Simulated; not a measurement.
# La on Al(100): change of the work function

How does La on the hollow site change the work function of Al(100) as the layer fills?

Method: plane-wave DFT, PBE, built-in PAW, in the first sound run; inputs show where later runs differ.

## (1) The starting structure

The cell holds 4 atoms: 4 Al. Cell: a = 2.864 Å, b = 2.864 Å, c = 24.075 Å, α = 90.0°, β = 90.0°, γ = 90.0°. Vacuum lies along c.

## (2) The clean slab

The bare slab comes first, as the zero from which every change is counted. The two lowest layers are held at bulk places and the upper ones relax. The dipole correction removes the false field that a one-sided slab makes across the periodic vacuum, so each face gets a flat vacuum level of its own.

The input, input.yaml:

```yaml
crystal:
  lattice:
    - [2.8637824638, 0.0, 0.0]
    - [0.0, 2.8637824638, 0.0]
    - [0.0, 0.0, 24.075]
  atoms:
    - { symbol: Al, position: [0.5, 0.5, 0.3738317757] }
    - { symbol: Al, position: [0.0, 0.0, 0.4579439252] }
    - { symbol: Al, position: [0.5, 0.5, 0.5420560748] }
    - { symbol: Al, position: [0.0, 0.0, 0.6261682243] }
kpoints:
  mp_grid: { grid: [10, 10, 1] }
hamiltonian:
  xc: pbe
scf:
  occupations: { method: fermi_dirac, width: 0.1 }
  convergence: { dr2_threshold: 1.0e-08 }
efield:
  axis: 3
  dipole_correction: true
  ramp_position: 0.97
  ramp_width: 0.06
relax:
  f_tol: 0.02
  max_steps: 60
  constraints: [{ sites: [0, 1] }]
output:
  write_potential: true
  write_density: true
  volumetric_format: npy
```

Run with:

```
$ dft run input.yaml --threads 4 --pin off --max-ram 6144MiB --backend cpu --events-out ev --progress --plain --runs-dir out
```

Numbers of over 12 decimals in the logs are rounded to 6 here.

Output:

```text
Engine: dft, aarch64-unknown-linux-gnu
Pseudopotentials: kind: paw
Pseudopotential: Al, paw, valence charge 3, recommended cutoff 420 eV (normal), Al.paw
Functional definition: PBE
  parameter kappa = 0.804
  parameter beta = 0.066725
  exchange = pbe_x(kappa = kappa, mu = beta*pi^2/3)
  correlation = pbe_c(beta = beta)
Crystal: 4 atoms, lattice volume = 197.445 Å³
Basis set: ecut = 420 eV, 3877 PW (Γ), exchange–correlation on 40×40×324 points (8 copies of the dense FFT grid, shifted against one another)
Bands: 10, of which v1, the nominal top of the filled ones, is band 6 counted from 1 (5 counted from 0)
Symmetry: 8 space group operations
k-points: 21 of 100
Non-local potential: Al, projectors of the file, l = 0: 2, l = 1: 2, l = 2: 1
PAW form: soft (Blöchl's): semilocal exchange-correlation on the pseudo side does not see the compensation charge
PAW one-centre angular grid: Al, 110 points (default); XC on 64 Gauss nodes
Initial density: superposition of atomic densities (neutral atoms: chi_scale 0, normalization atom), corrected by the library's trained network
Initial wavefunctions: pseudopotential atomic-orbital guess
Functional: x = pbe(κ = 0.804, μ = 0.219515), c = pbe(β = 0.066725)
SCF iter   1: F=—  HF=-2149.024311 eV  |F-HF|=—  |Δ(HF+E_count)|=         —  Δρ=1.17e-3  dr2=6.88e-3  ethr=1.77e-3  p=0.000 e·Å  D=4.85e-14 V/Å  ΔV_dip=-0.00 eV  dr2_dipole=2.43e-11  V_vac-E_F(+/−)=4.18/4.18 eV  ⟨swp⟩=8.0  Hψ=1869  notcnv=0
efield: sawtooth ramp at fractional position 0.9700 (set: `efield.ramp_position`, or a place that a band, a saddle search or an elastic batch's reference lends), width 0.0600; the density the first Hamiltonian is built on has a dipole p = 0.000 e·Å; the dipole correction subtracts the counter field D = 4.85e-14 V/Å, which shifts the + side's vacuum level by -0.00 eV against the − side's; the planar-averaged density in the ramp window peaks in size at 7.4e-6 e/Å³
preconditioner: auto → LDOS  [metal: Δε(μ)=0.082 eV  Ē_g=6.208 eV  σ=0.100 eV  W_gap=0.20  n_scr=12 (ndim 8)  ℏωp=9.2 eV  f_vac=0.539  D(μ)=2.20/eV (n_scr^D=10)  β→1.0]
SCF iter   2: F=—  HF=-2149.023751 eV  |F-HF|=—  |Δ(HF+E_count)|=   5.60e-4  Δρ=3.01e-4  dr2=2.23e-4  ethr=5.73e-5  p=0.000 e·Å  D=1.54e-5 V/Å  ΔV_dip=-0.00 eV  dr2_dipole=4.74e-10  V_vac-E_F(+/−)=4.35/4.35 eV  ⟨swp⟩=2.4  Hψ=510  notcnv=0
SCF iter   3: F=—  HF=-2149.023943 eV  |F-HF|=—  |Δ(HF+E_count)|=   1.92e-4  Δρ=9.38e-5  dr2=6.22e-5  ethr=1.86e-6  p=0.000 e·Å  D=9.18e-7 V/Å  ΔV_dip=-0.00 eV  dr2_dipole=4.36e-13  V_vac-E_F(+/−)=4.35/4.35 eV  ⟨swp⟩=2.4  Hψ=387  notcnv=0
SCF iter   4: F=—  HF=-2149.024117 eV  |F-HF|=—  |Δ(HF+E_count)|=   1.74e-4  Δρ=2.94e-5  dr2=1.97e-6  ethr=5.18e-7  p=0.000 e·Å  D=1.50e-6 V/Å  ΔV_dip=-0.00 eV  dr2_dipole=3.61e-11  V_vac-E_F(+/−)=4.35/4.35 eV  ⟨swp⟩=2.6  Hψ=340  notcnv=0
SCF iter   5: F=—  HF=-2149.024120 eV  |F-HF|=—  |Δ(HF+E_count)|=   3.15e-6  Δρ=4.03e-6  dr2=7.98e-8  ethr=1.64e-8  p=0.000 e·Å  D=4.32e-7 V/Å  ΔV_dip=-0.00 eV  dr2_dipole=1.45e-12  V_vac-E_F(+/−)=4.35/4.35 eV  ⟨swp⟩=2.5  Hψ=386  notcnv=0
SCF iter   6: F=-2149.024120 eV  HF=-2149.024120 eV  |F-HF|=6.94e-9  |Δ(HF+E_count)|=   8.29e-8  Δρ=5.83e-7  dr2=2.88e-9  ethr=8.33e-11  p=-0.000 e·Å  D=-3.86e-8 V/Å  ΔV_dip=0.00 eV  dr2_dipole=1.35e-13  V_vac-E_F(+/−)=4.34/4.34 eV  ⟨swp⟩=10.0  Hψ=1476  notcnv=0
SCF 1 converged in 6 iterations: F = -2149.024120 eV  dr2 = 2.88e-9
  greatest PAW one-centre occupation: 0.476 electrons in one spin orbital (limit 2), on the Al atom at site 3 (counted from 0), in its partial waves of l = 0
relax step   1: F+E_penalty+E_count = -2149.02412048 eV  Δ(F+E_penalty+E_count) = +0.000e0 eV  max|allowed force component| = 1.720e-1 eV/Å  Δτ_max = 0.0000 Å  (6 SCF iters, accepted)
Initial density: handed on by an earlier stage of this run
Initial wavefunctions: those handed on with the density
iter 1 solved again at ethr=9.27e-4 eV; its pass at ethr=3.10e-3 eV (dr2=1.11e-1 eV) is discarded
SCF iter   1: F=—  HF=-2149.049538 eV  |F-HF|=—  |Δ(HF+E_count)|=         —  Δρ=2.50e-3  dr2=1.04e-1  ethr=9.27e-4  p=-0.000 e·Å  D=-4.67e-8 V/Å  ΔV_dip=0.00 eV  dr2_dipole=1.41e-2  V_vac-E_F(+/−)=4.34/4.34 eV  ⟨swp⟩=1.3  Hψ=1606  notcnv=0
efield: sawtooth ramp at fractional position 0.9700 (set: `efield.ramp_position`, or a place that a band, a saddle search or an elastic batch's reference lends), width 0.0600; the density the first Hamiltonian is built on has a dipole p = -0.000 e·Å; the dipole correction subtracts the counter field D = -4.67e-8 V/Å, which shifts the + side's vacuum level by +0.00 eV against the − side's; the planar-averaged density in the ramp window peaks in size at 1.1e-7 e/Å³
preconditioner: auto → LDOS  [metal: Δε(μ)=0.106 eV  Ē_g=6.100 eV  σ=0.100 eV  W_gap=0.25  n_scr=12 (ndim 8)  ℏωp=9.2 eV  f_vac=0.527  D(μ)=2.23/eV (n_scr^D=10)  β→1.0]
SCF iter   2: F=—  HF=-2149.038888 eV  |F-HF|=—  |Δ(HF+E_count)|=   1.07e-2  Δρ=7.61e-4  dr2=1.54e-2  ethr=8.68e-4  p=0.001 e·Å  D=5.53e-4 V/Å  ΔV_dip=-0.01 eV  dr2_dipole=4.23e-3  V_vac-E_F(+/−)=4.33/4.34 eV  ⟨swp⟩=1.9  Hψ=258  notcnv=0
SCF iter   3: F=—  HF=-2149.038249 eV  |F-HF|=—  |Δ(HF+E_count)|=   6.39e-4  Δρ=2.45e-4  dr2=3.33e-4  ethr=1.28e-4  p=0.001 e·Å  D=9.29e-4 V/Å  ΔV_dip=-0.02 eV  dr2_dipole=3.91e-5  V_vac-E_F(+/−)=4.31/4.33 eV  ⟨swp⟩=1.9  Hψ=298  notcnv=0
SCF iter   4: F=—  HF=-2149.038312 eV  |F-HF|=—  |Δ(HF+E_count)|=   6.30e-5  Δρ=5.07e-5  dr2=4.31e-5  ethr=2.78e-6  p=0.001 e·Å  D=7.18e-4 V/Å  ΔV_dip=-0.02 eV  dr2_dipole=1.95e-6  V_vac-E_F(+/−)=4.31/4.32 eV  ⟨swp⟩=2.3  Hψ=358  notcnv=0
SCF iter   5: F=—  HF=-2149.038506 eV  |F-HF|=—  |Δ(HF+E_count)|=   1.95e-4  Δρ=1.29e-5  dr2=3.67e-6  ethr=3.59e-7  p=0.001 e·Å  D=8.74e-4 V/Å  ΔV_dip=-0.02 eV  dr2_dipole=7.27e-7  V_vac-E_F(+/−)=4.30/4.33 eV  ⟨swp⟩=2.0  Hψ=299  notcnv=0
SCF iter   6: F=—  HF=-2149.038507 eV  |F-HF|=—  |Δ(HF+E_count)|=   2.85e-7  Δρ=2.55e-6  dr2=1.16e-7  ethr=3.06e-8  p=0.001 e·Å  D=9.04e-4 V/Å  ΔV_dip=-0.02 eV  dr2_dipole=2.42e-8  V_vac-E_F(+/−)=4.30/4.32 eV  ⟨swp⟩=1.7  Hψ=266  notcnv=0
SCF iter   7: F=-2149.038507 eV  HF=-2149.038507 eV  |F-HF|=3.65e-9  |Δ(HF+E_count)|=   5.32e-8  Δρ=6.84e-7  dr2=2.94e-9  ethr=8.33e-11  p=0.001 e·Å  D=9.18e-4 V/Å  ΔV_dip=-0.02 eV  dr2_dipole=3.74e-11  V_vac-E_F(+/−)=4.30/4.32 eV  ⟨swp⟩=9.9  Hψ=1462  notcnv=0
SCF 2 converged in 7 iterations: F = -2149.038507 eV  dr2 = 2.94e-9
  greatest PAW one-centre occupation: 0.478 electrons in one spin orbital (limit 2), on the Al atom at site 3 (counted from 0), in its partial waves of l = 0
relax step   2: F+E_penalty+E_count = -2149.03850683 eV  Δ(F+E_penalty+E_count) = -1.439e-2 eV  max|allowed force component| = 6.225e-2 eV/Å  Δτ_max = 0.1950 Å  (7 SCF iters, accepted)
SCF iter   1: F=—  HF=-2149.042203 eV  |F-HF|=—  |Δ(HF+E_count)|=         —  Δρ=7.85e-4  dr2=9.68e-3  ethr=9.80e-4  p=0.001 e·Å  D=9.18e-4 V/Å  ΔV_dip=-0.02 eV  dr2_dipole=1.86e-3  V_vac-E_F(+/−)=4.30/4.32 eV  ⟨swp⟩=3.7  Hψ=921  notcnv=0
efield: sawtooth ramp at fractional position 0.9700 (set: `efield.ramp_position`, or a place that a band, a saddle search or an elastic batch's reference lends), width 0.0600; the density the first Hamiltonian is built on has a dipole p = 0.001 e·Å; the dipole correction subtracts the counter field D = 9.18e-4 V/Å, which shifts the + side's vacuum level by -0.02 eV against the − side's; the planar-averaged density in the ramp window peaks in size at 7.4e-8 e/Å³
preconditioner: auto → LDOS  [metal: Δε(μ)=0.147 eV  Ē_g=6.146 eV  σ=0.100 eV  W_gap=0.33  n_scr=12 (ndim 8)  ℏωp=9.2 eV  f_vac=0.533  D(μ)=2.19/eV (n_scr^D=10)  β→1.0]
SCF iter   2: F=—  HF=-2149.040947 eV  |F-HF|=—  |Δ(HF+E_count)|=   1.26e-3  Δρ=2.24e-4  dr2=8.62e-4  ethr=8.07e-5  p=0.001 e·Å  D=8.33e-4 V/Å  ΔV_dip=-0.02 eV  dr2_dipole=1.53e-4  V_vac-E_F(+/−)=4.31/4.33 eV  ⟨swp⟩=2.3  Hψ=465  notcnv=0
SCF iter   3: F=—  HF=-2149.040913 eV  |F-HF|=—  |Δ(HF+E_count)|=   3.35e-5  Δρ=6.24e-5  dr2=2.47e-5  ethr=7.18e-6  p=0.001 e·Å  D=5.61e-4 V/Å  ΔV_dip=-0.01 eV  dr2_dipole=1.77e-6  V_vac-E_F(+/−)=4.31/4.33 eV  ⟨swp⟩=1.9  Hψ=295  notcnv=0
SCF iter   4: F=—  HF=-2149.041096 eV  |F-HF|=—  |Δ(HF+E_count)|=   1.83e-4  Δρ=1.32e-5  dr2=1.63e-6  ethr=2.06e-7  p=0.001 e·Å  D=6.55e-4 V/Å  ΔV_dip=-0.02 eV  dr2_dipole=1.35e-8  V_vac-E_F(+/−)=4.31/4.33 eV  ⟨swp⟩=2.4  Hψ=356  notcnv=0
SCF iter   5: F=—  HF=-2149.041096 eV  |F-HF|=—  |Δ(HF+E_count)|=   1.21e-7  Δρ=3.47e-6  dr2=9.30e-8  ethr=1.36e-8  p=0.001 e·Å  D=6.42e-4 V/Å  ΔV_dip=-0.02 eV  dr2_dipole=6.06e-9  V_vac-E_F(+/−)=4.32/4.33 eV  ⟨swp⟩=2.4  Hψ=331  notcnv=0
SCF iter   6: F=-2149.041096 eV  HF=-2149.041096 eV  |F-HF|=7.26e-9  |Δ(HF+E_count)|=   5.72e-8  Δρ=7.77e-7  dr2=3.09e-9  ethr=8.33e-11  p=0.001 e·Å  D=6.39e-4 V/Å  ΔV_dip=-0.02 eV  dr2_dipole=4.66e-11  V_vac-E_F(+/−)=4.32/4.33 eV  ⟨swp⟩=9.5  Hψ=1429  notcnv=0
SCF 3 converged in 6 iterations: F = -2149.041096 eV  dr2 = 3.09e-9
relax step   3: F+E_penalty+E_count = -2149.04109648 eV  Δ(F+E_penalty+E_count) = -2.590e-3 eV  max|allowed force component| = 1.518e-2 eV/Å  Δτ_max = 0.0640 Å  (6 SCF iters, accepted)
NSCF: frozen V_eff on 21 k-points
the search or the solves at the SCF's close seem to have found levels that the self-consistency loop had missed (the run counts 1). By its estimate they hold under 1e-12 electrons; where the run keeps them, the occupations were computed again with them
WARN: The output density's exchange-correlation potential varies sharply where the density is thin. Do not read a vacuum level from v_tot or v_xc, or from such a field of the output density. On a cell that repeats whose density bears no net charge and no dipole along the vacuum's axis use v_es (v_loc + v_h of the components); under efield.dipole_correction with no amplitude use v_es + v_field, which holds any externa [...]
SCF converged after 6 iterations
Free energy (F): -2149.041096 eV
Harris-Foulkes:  -2149.041096 eV  (|F-HF|=7.26e-9)
Internal energy: -2148.971543 eV  (E = F + TS)
E sigma→0 (E₀):  -2149.006320 eV
Entropy (-TS):   -0.069553 eV (-17.388 meV/atom)
Fermi energy:    -0.159494 eV
Dipole field:    D = 0.000648 V/Å  (p = 0.000708 e·Å, saw-weighted, corrected)
Work function:   Φ+ = 4.3154 eV   Φ− = 4.3310 eV
Levels:          The Fermi level and band energies are counted from a zero that moves with the ramp; work functions are not
--- Per-component energies (eV) ---
  E_band       = -49.959343
  E_kinetic    = 84.921118
  E_local      = -2702.669755  (includes V_loc(G=0)·N_el)
  E_nonlocal   = 41.869471
  E_hartree    = 1325.791509
  E_xc         = -155.529253
  E_vxc        = -111.249436  (∫ρ·V_xc dr)
  E_paw        = -1869.047449  (= ΣΔE_a)
  E_vpaw       = -14.412949  (= ΣTr[D̂ρ^β])
  E_aug_tail   = -0.000008  (compensation charges beyond the density's cutoff)
  E_efield     = 0.000000  (sawtooth field / dipole correction)
  E_vefield    = -0.000410  (∫n·V_field dr)
  E_ewald      = 1125.692823
  E_smearing   = -0.069553  (= −TS)
  E_closure    = -0.000000  (closes the sum)
  Σ components = -2149.041096   (vs F -2149.041096, Δ=0.00e0)
--- Forces (eV/Å), atoms counted from 1 ---
  atom   1  Al    -0.00000000     0.00000000    -0.15943976
  atom   2  Al     0.00000000     0.00000000     0.13715351
  atom   3  Al    -0.00000000     0.00000000     0.01517768
  atom   4  Al    -0.00000000     0.00000000     0.00710670
  max |Σ_I F_I| component: 1.87e-6 eV/Å
--- Band table (eV; the first three rows and the last of 21) ---
  k-point 0: bands = ["-10.6376", "-9.3450", "-7.2131", "-4.4968", "-2.1719", "1.1678", "3.2419", "4.1184", "4.3728", "5.6490"]
  k-point 1: bands = ["-10.4577", "-9.1665", "-7.0365", "-4.3210", "-2.0045", "1.3310", "3.1663", "3.4145", "4.2998", "4.3254"]
  k-point 2: bands = ["-9.9196", "-8.6325", "-6.5080", "-3.7958", "-1.5046", "0.4087", "1.6347", "1.8723", "3.6938", "3.9629"]
  k-point 20: bands = ["-2.4891", "-2.4891", "-1.3042", "-1.3042", "-1.1920", "-1.1471", "0.1437", "0.1840", "0.7076", "0.7076"]
--- Relaxed structure (3 steps of the walk, 3 accepted, 0 SCFs on fresh bases) ---
  F+E_penalty+E_count = -2149.04109648 eV   max|allowed force component| = 1.518e-2 eV/Å
  atoms:
    - { symbol: Al, position: [0.5, 0.5, 0.373832] }
    - { symbol: Al, position: [0.0, 0.0, 0.457944] }
    - { symbol: Al, position: [0.5, 0.5, 0.545374] }
    - { symbol: Al, position: [0, 0.0, 0.631610] }
```

The job ended after 10 s (4 threads of Arm Neoverse N1, shared host; peak memory 0.37 GiB).

Relaxation path:

```csv
step,energy less that of the first step (eV),largest force component (eV/Å)
1,0.0000,0.1720
2,-0.0144,0.0623
3,-0.0170,0.0152
```

Forces are held to the 8 operations that the run works with; a distortion that breaks them can't arise in this run.

The atoms that moved most (Å):

| atom | dx | dy | dz | length |
| --- | --- | --- | --- | --- |
| Al4 | 0.000 | 0.000 | 0.131 | 0.131 |
| Al3 | 0.000 | 0.000 | 0.080 | 0.080 |

The relaxed structure:

```xyz
4
Lattice="2.8638 0.0000 0.0000 0.0000 2.8638 0.0000 0.0000 0.0000 24.0750" Properties=species:S:1:pos:R:3
Al    1.4319    1.4319    9.0000
Al    0.0000    0.0000   11.0250
Al    1.4319    1.4319   13.1299
Al    0.0000    0.0000   15.2060
```

Numbers from this step:

| Quantity | Value |
| --- | --- |
| energy at zero smearing | -2149.0063 eV |
| work function, upper face | 4.315 eV |
| dipole along the normal | 7.08e-4 e·Å |

Running mean over 2.025 Å of the planar mean; the ramp of the sawtooth is left out. Table of electron's electrostatic potential energy less the Fermi level by z:

z (Å), electron's electrostatic potential energy less the Fermi level (eV) and a bar from the least value:
```
      3.0       4.33 ##############################
      3.5       4.33 ##############################
      4.0       4.33 ##############################
      4.5       4.33 ##############################
      5.0       4.33 ##############################
      5.5       4.31 ##############################
      6.0       4.27 ##############################
      6.5       4.10 #############################
      7.0       3.54 ###########################
      7.5       1.92 ######################
      8.0      -0.46 ##############
      8.5      -2.75 ######
      9.0      -4.11 ##
      9.5      -4.47 
     10.0      -4.56 
     10.5      -4.61 
     11.0      -4.57 
     11.5      -4.38 #
     12.0      -4.31 #
     12.5      -4.32 #
     13.0      -4.47 
     13.5      -4.44 #
     14.0      -4.35 #
     14.5      -4.29 #
     15.0      -4.21 #
     15.5      -3.45 ####
     16.0      -1.43 ###########
     16.5       0.97 ###################
     17.0       3.03 ##########################
     17.5       3.93 #############################
     18.0       4.21 ##############################
     18.5       4.29 ##############################
     19.0       4.31 ##############################
     19.5       4.31 ##############################
     20.0       4.31 ##############################
     20.5       4.32 ##############################
     21.0       4.32 ##############################
```

The relaxation took 3 steps and lowered the energy by 0.017 eV; the largest force on the free atoms ends at 0.015 eV/Å.

The work function of the upper face is 4.32 eV.

(Part 1 of 5 ends here.)

[Logs are printed without paths, hosts, clocks, repeated set-up lines and the standing remarks that a program may print on its own settings, such as how far it seeks lower states.]

[Hosts, paths, dates, database ids (printed as entryN), source tags and the programs' standing remarks are cut or masked in the printed files.]

[Maps of the electrostatic potential energy from the program leave out the sawtooth potential of an applied field or a dipole correction, so their vacuum need not be flat; planar profiles and work functions include it.]
